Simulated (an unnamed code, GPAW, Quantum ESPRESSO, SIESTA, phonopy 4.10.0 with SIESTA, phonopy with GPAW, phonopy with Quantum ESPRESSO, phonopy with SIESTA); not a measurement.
System: CaTa, space group Pm-3m.

The structure is cubic, space group Pm-3m (No. 221). Conventional cell: a = 3.807 Å, b = 3.807 Å, c = 3.807 Å, α = 90.00°, β = 90.00°, γ = 90.00°. Nearest to Ca lie 8 Ta at 3.30 Å. Nearest to Ta lie 8 Ca at 3.30 Å. Farther neighbours are not listed.

```cif
data_structure
_symmetry_space_group_name_H-M 'P 1'
_symmetry_Int_Tables_number 1
_cell_length_a 3.8069
_cell_length_b 3.8069
_cell_length_c 3.8069
_cell_angle_alpha 90.000
_cell_angle_beta 90.000
_cell_angle_gamma 90.000
_cell_volume 55.17
loop_
_atom_site_label
_atom_site_type_symbol
_atom_site_fract_x
_atom_site_fract_y
_atom_site_fract_z
_atom_site_occupancy
Ca1 Ca 0.00000 0.00000 0.00000 1
Ta2 Ta 0.50000 0.50000 0.50000 1
```

Method: DFT PBE, numerical atomic orbitals (TZP), PseudoDojo norm-conserving pseudopotentials converted to PSML (phonopy 4.10.0 with SIESTA 5.4.2). Settings: grid guard on, TZP basis, cutoff 800 Ry, orbital energy shift 0.01 Ry, smearing width 0.1 eV, 12×12×12 k-mesh, own relaxed cell on, 1×1×1 supercell, displacement 0.02 Å, n displaced cells 2.

No LO-TO term; unit eigenvectors of the mass-weighted matrix.

**Question.** Predict the vibrational modes at Γ.

2 atoms give 6 modes, of which three are translations at zero and 3 are optical. In the optical mode the centre of mass rests, so Ca takes the share M(Ta)/(M(Ca) + M(Ta)) = 82 % of the kinetic energy. The highest mode in this list at Γ lies at 216.8 cm⁻¹.

Modes at Γ, with each element's share of the kinetic energy:

```
mode  frequency (cm⁻¹)  symmetry  Ca %  Ta %
   1               0.0       T1u    18    82
   2               0.0       T1u    18    82
   3               0.0       T1u    18    82
   4             216.8       T1u    82    18
   5             216.8       T1u    82    18
   6             216.8       T1u    82    18
```

Displacements in mode 5 (216.8 cm⁻¹), the largest set to 1:
```
Ca1  0.00  1.00  0.00
Ta2  0.00 -0.22  0.00
```

The run (SIESTA, forces on displaced supercells, PBE, CaTa, 2 atoms, k-mesh 12×12×12, basis TZP, supercell 1×1×1) took 68 s on 4 threads of Arm Neoverse V1, shared host.

[Host names and launcher messages were left out of these logs when they were recorded.]

[Logs are printed without paths, hosts, clocks, repeated set-up lines and the standing remarks that a program may print on its own settings, such as how far it seeks lower states.]

[Hosts, paths, dates, database ids (printed as entryN), source tags and the programs' standing remarks are cut or masked in the printed files.]

[This study's Quantum ESPRESSO runs used version 7.5.]
